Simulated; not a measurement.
# Quasiparticle gap of SnSe2/SnSe2 (1T bilayer), part 2 of 2

How far does one-shot GW move the PBE gap of SnSe2/SnSe2 (1T bilayer)?

PBE, then G0W0 on it, plane waves, PAW. Known limits of the many-body steps: not at the basis limit; coarse mesh for a sheet; no spin-orbit coupling.

So far. Step 3 (The PBE band structure): The gap is indirect, with the least direct gap 0.30 eV higher.

## Step 4: One-shot GW

G0W0 replaces the xc potential by the self-energy, built once from these orbitals. Only a window of levels is corrected, while the sums run over the empty bands that the input names. This step takes PAW set soft_1 files.

This step: G0W0 on PBE, plane waves, PAW; PAW set soft_1.

File input.yaml:

```yaml
crystal:
  lattice:
    - [3.831197369, 0.0, 0.0]
    - [-1.9155986845, 3.3179142485, 0.0]
    - [0.0, 0.0, 42.0]
  atoms:
    - { symbol: Sn, position: [0.0, 0.0, 0.4259451753] }
    - { symbol: Se, position: [0.3333333333, 0.6666666667, 0.4639035979] }
    - { symbol: Se, position: [0.6666666667, 0.3333333333, 0.3879572169] }
    - { symbol: Sn, position: [0.3333333333, 0.6666666667, 0.5740548247] }
    - { symbol: Se, position: [0.6666666667, 0.3333333333, 0.6120427831] }
    - { symbol: Se, position: [0.0, 0.0, 0.5360964021] }
  periodic: [true, true, false]
kpoints:
  mp_grid: { grid: [6, 6, 1] }
hamiltonian:
  xc: pbe
  pseudopotentials: { kind: paw, paw: { folder: soft_1 } }
scf:
  occupations: { method: fixed }
  convergence: { dr2_threshold: 1.0e-10 }
gw:
  n_empty_bands: 787
  ecut_chi: 75.0
  qp_bands: [v2, c2]
  qp_kpoints: band_edges
  screening: { model: contour_deformation }
```

Command:

```console
dft run input.yaml --threads 4 --pin off --max-ram 17510MiB --backend cpu --events-out ev --progress --plain --runs-dir out
```

Numbers of over 12 decimals in the logs are rounded to 6 here.

Log:

```text
[...]
Crystal: 6 atoms, lattice volume = 533.887 Å³
Basis set: ecut = 420 eV, 10413 PW (Γ)
Bands: 56, of which v1, the nominal top of the filled ones, is band 46 counted from 1 (45 counted from 0)
Symmetry: 12 space group operations
[...]
k-points: 7 of 36
[...]
SCF iter  13: F=-33926.879710 eV  HF=-33926.879710 eV  |F-HF|=5.82e-11  |Δ(HF+E_count)|=    0.00e0  Δρ=3.63e-8  dr2=1.61e-11  ethr=1.00e-12  ⟨swp⟩=22.7  Hψ=2248  notcnv=0
SCF 1 converged in 13 iterations: F = -33926.879710 eV  dr2 = 1.61e-11
[...]
G₀W₀ screening: q 1/7
[... further progress lines ...]
SCF converged after 13 iterations
Free energy (F): -33926.879710 eV
[...]
Internal energy: -33926.879710 eV  (E = F + TS)
E sigma→0 (E₀):  -33926.879710 eV
Fermi energy:    -5.945862 eV
[...]
--- Band table (eV; the first three rows and the last of 7) ---
  k-point 0: bands = [... 42 lower, -6.1144, -6.1144, -6.0352, -6.0352, -4.6527, -3.8416, -2.8680, -2.8419, ... 6 higher]
  k-point 1: bands = [... 42 lower, -7.0792, -6.3671, -6.0829, -5.9459, -3.7804, -3.7099, -2.2356, -1.8658, ... 6 higher]
  k-point 2: bands = [... 42 lower, -7.0457, -6.3735, -6.3202, -6.1271, -4.8707, -4.5304, -1.9718, -1.6464, ... 6 higher]
  k-point 6: bands = [... 42 lower, -7.0156, -6.9162, -6.9162, -6.7159, -4.1377, -4.1377, -1.2243, -0.7821, ... 6 higher]
  ° read free of the cell's end (the report's vacuum.weakly_bound_levels)
--- G₀W₀: contour deformation, 8 samples at zero and on the imaginary axis and 2 off it, 36 q-points, 787 empty bands' worth ---
  eigenvalues of the whole cell's RPA ε∞ on this k-mesh (on a slab, of 1 + 4πα/V) = 1.2482, 4.2687, 4.2687; static W/v taken at q = 0 is 0.400088
  gw.qp_kpoints: band_edges: 7 of 7 stored k-points solved, in 1 pass; an edge of the gap read off the rows below is read off those points alone
    ik  band        ε_KS         Σx   Σc(E_QP)       V_xc       Z   E_QP_lin       E_QP  E_QP is
     0    45     -6.0352   -17.4966     1.5770   -15.5363  0.7179    -6.4240    -6.4185  root
     0    46     -6.0352   -17.4966     1.5770   -15.5363  0.7179    -6.4240    -6.4185  root
     0    47     -4.6527   -11.5946    -2.7372   -14.7301  0.7587    -4.2505    -4.2544  root
     0    48     -3.8416   -11.8059    -3.0259   -15.3036  0.7465    -3.3630    -3.3698  root
     1    45     -6.0829   -17.4190     1.6509   -15.3675  0.7160    -6.4896    -6.4834  root
     1    46     -5.9459   -17.5157     1.5850   -15.5410  0.7196    -6.3409    -6.3356  root
     1    47     -3.7804   -11.9014    -3.1206   -15.4928  0.7330    -3.3026    -3.3096  root
     1    48     -3.7099   -11.8194    -3.1823   -15.4763  0.7319    -3.2273    -3.2353  root
     2    45     -6.3202   -17.2861     1.7644   -15.0997  0.7096    -6.7498    -6.7423  root
     2    46     -6.1271   -17.4418     1.6799   -15.3537  0.7155    -6.5419    -6.5353  root
     2    47     -4.8707   -10.6967    -2.8960   -13.9641  0.7459    -4.4959    -4.4994  root
     2    48     -4.5304   -10.8184    -3.0541   -14.2791  0.7421    -4.1187    -4.1237  root
     3    45     -6.3890   -17.1978     1.9134   -14.8280  0.7112    -6.8555    -6.8454  root
     3    46     -6.2409   -17.4179     1.7356   -15.2667  0.7116    -6.6635    -6.6566  root
     3    47     -5.4608   -10.5966    -2.6628   -13.5826  0.7475    -5.1355    -5.1376  root
     3    48     -4.9652   -10.8687    -2.8727   -14.1200  0.7440    -4.5828    -4.5866  root
     4    45     -6.7445   -16.8621     2.0502   -14.3321  0.6999    -7.2357    -7.2244  root
     4    46     -6.0977   -17.3757     1.7856   -15.1552  0.7183    -6.5400    -6.5326  root
     4    47     -3.9681   -11.7889    -3.1152   -15.3676  0.7303    -3.4964    -3.5045  root
     4    48     -3.6933   -11.9381    -3.2542   -15.6802  0.7236    -3.1965    -3.2054  root
     5    45     -6.7632   -16.8692     2.0507   -14.3434  0.6972    -7.2494    -7.2382  root
     5    46     -6.3183   -17.2563     1.8700   -14.9395  0.7121    -6.7736    -6.7651  root
     5    47     -4.5410   -11.2600    -2.9120   -14.5777  0.7386    -4.1304    -4.1353  root
     5    48     -4.1008   -11.6680    -3.0847   -15.2039  0.7294    -3.6423    -3.6496  root
     6    45     -6.9162   -16.7318     2.0537   -14.2231  0.6971    -7.3822    -7.3712  root
     6    46     -6.7159   -17.0055     2.0401   -14.4981  0.6969    -7.1924    -7.1832  root
     6    47     -4.1377   -11.2908    -3.1241   -14.8566  0.7309    -3.6895    -3.6960  root
     6    48     -4.1377   -11.2908    -3.1241   -14.8566  0.7309    -3.6895    -3.6960  root
```

It took 11 min on 4 threads of AMD EPYC 9R14 (Zen 4), shared host; peak memory 7.6 GiB; 42 min of CPU time.

Numbers from this step:

```yaml
bands_summed: 833
plane_waves_in_the_screening_matrix: 797
q_points_in_the_mesh: 36
g0w0_gap_on_the_mesh: 1.198 eV
k_of_the_valence_top: 0, 0.1667, 0
k_of_the_conduction_bottom: 0, -0.5, 0
starting_gap_on_the_mesh: 0.4850 eV
z_at_the_valence_top: 0.7196
z_at_the_conduction_bottom: 0.7475
least_direct_g0w0_gap_on_the_computed_points: 1.519 eV
```

The gap on the mesh goes from 0.49 eV to 1.20 eV, a correction of +0.71 eV. Between the two edge states, bare exchange in place of the xc potential would open the gap by 4.96 eV, and correlation takes back 4.25 eV.

Limits: finite bands, cutoff and mesh; coarse mesh for a sheet; no spin-orbit coupling. v1 is the top filled band, c1 the lowest empty one. Levels before and after the correction, in eV, zero at the valence-band top of each column:

|  | conduction bottom | valence top |
| --- | --- | --- |
| Kohn-Sham | 0.49 | 0.00 |
| G0W0 | 1.20 | 0.00 |

|  | level | occupation | energy (eV) |
| --- | --- | --- | --- |
| Kohn-Sham | (0 0.167 0) v2 | 2 | -0.137 |
| Kohn-Sham | (0 0.167 0) v1 | 2 | 0.000 |
| Kohn-Sham | (0 0.167 0) c1 | 0 | 2.165 |
| Kohn-Sham | (0 0.167 0) c2 | 0 | 2.236 |
| Kohn-Sham | (0 -0.5 0) v2 | 2 | -0.443 |
| Kohn-Sham | (0 -0.5 0) v1 | 2 | -0.295 |
| Kohn-Sham | (0 -0.5 0) c1 | 0 | 0.485 |
| Kohn-Sham | (0 -0.5 0) c2 | 0 | 0.981 |
| G0W0 | (0 0.167 0) v2 | 2 | -0.148 |
| G0W0 | (0 0.167 0) v1 | 2 | 0.000 |
| G0W0 | (0 0.167 0) c1 | 0 | 3.026 |
| G0W0 | (0 0.167 0) c2 | 0 | 3.100 |
| G0W0 | (0 -0.5 0) v2 | 2 | -0.510 |
| G0W0 | (0 -0.5 0) v1 | 2 | -0.321 |
| G0W0 | (0 -0.5 0) c1 | 0 | 1.198 |
| G0W0 | (0 -0.5 0) c2 | 0 | 1.749 |

The parts of the quasiparticle energy at the two band edges (eV; QP = start + Σx + Σc − Vxc):

| run | edge | start | Σx | Σc | Vxc | Z | QP |
| --- | --- | --- | --- | --- | --- | --- | --- |
| G0W0 | valence top | -5.95 | -17.52 | 1.58 | -15.54 | 0.72 | -6.34 |
| G0W0 | conduction bottom | -5.46 | -10.60 | -2.66 | -13.58 | 0.75 | -5.14 |

The mesh misses an edge: the PBE gap is 0.49 eV on it and 0.48 eV over path and its own mesh together. Taking the shift of +0.71 eV as rigid gives 1.19 eV for the zone.

## Step 5: Spin-orbit coupling

The many-body steps leave out spin-orbit coupling, so its effect is taken from a two-component run, with twice the bands.

This step: DFT, PBE with spin-orbit coupling, plane waves, PAW; PAW set soft_1.

input.yaml, as its differences from that of step 4:

```diff
@@ -15,13 +15,21 @@
   mp_grid: { grid: [6, 6, 1] }
+  band_path:
+    path:
+      - [0.0, 0.0, 0.0]
+      - [0.5, 0.0, 0.0]
+      - [0.3333333333, 0.3333333333, 0.0]
+      - [0.15, 0.0, 0.0]
+    npoints: 1
 hamiltonian:
   xc: pbe
-  pseudopotentials: { kind: paw, paw: { folder: soft_1 } }
+  pseudopotentials: { kind: paw_fr, paw: { folder: soft_1 } }
 scf:
-  occupations: { method: fixed }
-  convergence: { dr2_threshold: 1.0e-10 }
-gw:
-  n_empty_bands: 787
-  ecut_chi: 75.0
-  qp_bands: [v2, c2]
-  qp_kpoints: band_edges
-  screening: { model: contour_deformation }
+  occupations: { method: fermi_dirac, width: 0.02 }
+  n_extra_bands: 12
+magnetization:
+  noncollinear: true
+  spin_orbit: true
+output:
+  eigenvalues: true
+  forces: true
+  stress: true
```

Log:

```text
[...]
non-collinear run that drives no moment, with spin-orbit: no starting moment large enough to seed its density (crystal.atoms[].spin), no starting occupations that ask for one, no magnetisation constraint and no magnetic field, so the semilocal B_xc is pinned to zero
Crystal: 6 atoms, lattice volume = 533.887 Å³
Basis set: ecut = 420 eV, 10413 PW (Γ), exchange–correlation on 54×54×576 points (8 copies of the dense FFT grid, shifted against one another)
Bands: 104, of which v1, the nominal top of the filled ones, is band 92 counted from 1 (91 counted from 0)
Symmetry: 12 space group operations + 12 with time reversal
[...]
k-points: 7 of 36
Projection manifold: j_resolved (fully-relativistic pseudo-atomic orbitals)
[...]
SCF iter   1: F=—  HF=-33932.369491 eV  |F-HF|=—  |Δ(HF+E_count)|=         —  Δρ=1.61e-2  dr2=2.04e0  dr2_m=0.00e0 (ungated)  ethr=2.24e-3  |M|=0.00e0 ∫|m|=0.00e0 μB  |m|>n=0.0e0 m-floor=0.0e0 τ_xc=0.0e0  β_m=0.30  ⟨swp⟩=1.9  Hψ=2548  notcnv=0
[...]
spin=Noncollinear: Resta preconditioning applied to the charge; magnetization (m_x, m_y, m_z) channels mix plain (no charge-response kernel on spin).
SCF iter   2: F=—  HF=-33931.920239 eV  |F-HF|=—  |Δ(HF+E_count)|=   4.49e-1  Δρ=9.82e-3  dr2=5.31e-1  dr2_m=0.00e0 (ungated)  ethr=2.22e-3  |M|=0.00e0 ∫|m|=0.00e0 μB  |m|>n=0.0e0 m-floor=0.0e0 τ_xc=0.0e0  β_m=0.43  ⟨swp⟩=3.3  Hψ=539  notcnv=0
[...]
SCF iter  10: F=-33931.826321 eV  HF=-33931.826322 eV  |F-HF|=6.95e-8  |Δ(HF+E_count)|=   4.79e-7  Δρ=3.12e-6  dr2=8.28e-8  dr2_m=0.00e0 (ungated)  ethr=1.09e-10  |M|=0.00e0 ∫|m|=0.00e0 μB  |m|>n=0.0e0 m-floor=0.0e0 τ_xc=0.0e0  ⟨swp⟩=15.6  Hψ=2516  notcnv=0
SCF 1 converged in 10 iterations: F = -33931.826321 eV  dr2 = 8.28e-8
[...]
SCF converged after 10 iterations
Magnetization: |M| = 0.0000 μB,  M = (+0.0000, +0.0000, +0.0000) μB
Absolute magnetization: 0.0000 μB (∫|m|)
  site 0: m = (+0.0000, +0.0000, +0.0000) μB, |m| = 0.0000 μB  (R = 1.12 Å)
  site 1: m = (+0.0000, +0.0000, +0.0000) μB, |m| = 0.0000 μB  (R = 1.12 Å)
  site 2: m = (+0.0000, +0.0000, +0.0000) μB, |m| = 0.0000 μB  (R = 1.13 Å)
  site 3: m = (+0.0000, +0.0000, +0.0000) μB, |m| = 0.0000 μB  (R = 1.12 Å)
  site 4: m = (+0.0000, +0.0000, +0.0000) μB, |m| = 0.0000 μB  (R = 1.13 Å)
  site 5: m = (+0.0000, +0.0000, +0.0000) μB, |m| = 0.0000 μB  (R = 1.12 Å)
Free energy (F): -33931.826321 eV
[...]
Internal energy: -33931.826321 eV  (E = F + TS)
E sigma→0 (E₀):  -33931.826321 eV
Entropy (-TS):   -0.000001 eV (-0.000 meV/atom)
Fermi energy:    -5.670265 eV
[...]
--- Forces (eV/Å), atoms counted from 1 ---
  atom   1  Sn    -0.00000000    -0.00000000    -0.05572249
  atom   2  Se     0.00000000     0.00000000    -0.01177109
  atom   3  Se    -0.00000000    -0.00000000    -0.09974839
  atom   4  Sn     0.00000000     0.00000000     0.05572249
  atom   5  Se     0.00000000     0.00000000     0.09974839
  atom   6  Se     0.00000000    -0.00000000     0.01177109
  max |Σ_I F_I| component: 6.94e-18 eV/Å
--- 2D stress c σ (N/m, compression-positive) ---
        2.434853       0.000000       0.000000
       -0.000000       2.434853       0.000000
        0.000000       0.000000       0.000000
  P = ½ c Tr σ = 2.4349 N/m
--- Band table (eV; the first three rows and the last of 7) ---
  k-point 0: bands = [... 88 lower, -5.9769, -5.9769, -5.8979, -5.8979, -4.6345, -4.6345, -3.8256, -3.8256, ... 8 higher]
  k-point 1: bands = [... 88 lower, -6.0579, -6.0579, -5.9280, -5.9280, -3.7727, -3.7727, -3.7066, -3.7066, ... 8 higher]
  k-point 2: bands = [... 88 lower, -6.2813, -6.2813, -6.0840, -6.0840, -4.8582, -4.8582, -4.5194, -4.5194, ... 8 higher]
  k-point 6: bands = [... 88 lower, -6.8757, -6.8757, -6.7096, -6.7096, -4.1328, -4.1328, -4.1293, -4.1293, ... 8 higher]
```

Elapsed: 26 s, on 4 threads; peak memory 3.3 GiB; 1.7 min of CPU time.

This step gave:

```
gap                             : 0.4601 eV
valence top at                  : Γ
conduction bottom at            : M
least direct gap                : 0.7288 eV
cell height                     : 42 Å
thickness between outer atoms   : 9.412 Å
ionisation potential (top face) : 5.898 eV
electron affinity (top face)    : 5.438 eV
```

The gap stands −0.02 eV against PBE.

With spin-orbit coupling the PBE gap goes from 0.479 eV to 0.460 eV, a change of −0.019 eV, read at the same corners and edge points and on the mesh. Added to the G0W0 gap, 1.192 eV (1.198 eV on the mesh, less 0.006 eV for edges off it), it gives 1.173 eV.

## Step 6: What came out

| Item | Value |
| --- | --- |
| PBE gap | 0.48 eV, indirect |
| G0W0 gap on the mesh | 1.20 eV, from k = (0.000, 0.167, 0.000) to k = (0.000, -0.500, 0.000) |
| G0W0 gap over the zone (rigid shift) | 1.19 eV |
| with the spin-orbit change | 1.17 eV |
| GW settings | 6×6×1 mesh, 787 empty bands, screening to 75 eV, PAW set soft_1 files |
| known limits | not at the basis limit; coarse mesh for a sheet |

What this shows: The correction moves the gap on the mesh from 0.49 eV to 1.20 eV (+0.71 eV): the valence edge shifts by −0.39 eV and the conduction edge by +0.32 eV on the run's own scale; in a sheet such absolute shifts are far from their band limit. Z is 0.72 and 0.75 at the edges, as usual for well-defined quasiparticles. The GW step took 11 min, about 114 times the 5.7 s of the PBE step. The run is at finite bands, cutoff and mesh; with a second rung (364 bands and 41 eV gave 1.16 eV, 833 bands and 75 eV 1.20 eV), a line in one over the bands estimates the limit at 1.23 eV on this mesh. The coupling also moves a band edge to another k point, so its change of the gap does not carry over to G0W0 exactly. The mesh in the plane is coarse for a sheet; gap and any exciton binding can still move on denser ones.

[Paths, hosts, dates, memory and timing lines, banners, echoed tables and standing remarks are left out of the program output.]

[Logs are printed without paths, hosts, clocks, repeated set-up lines and the standing remarks that a program may print on its own settings, such as how far it seeks lower states.]

[Runs of the session that timed out or met a known fault of the program may be left out.]

[Cells called generated may have been cut or substituted from an entry of the Crystallography Open Database or the Materials Project.]

[Hosts, paths, dates, database ids (printed as entryN), source tags and the programs' standing remarks are cut or masked in the printed files.]
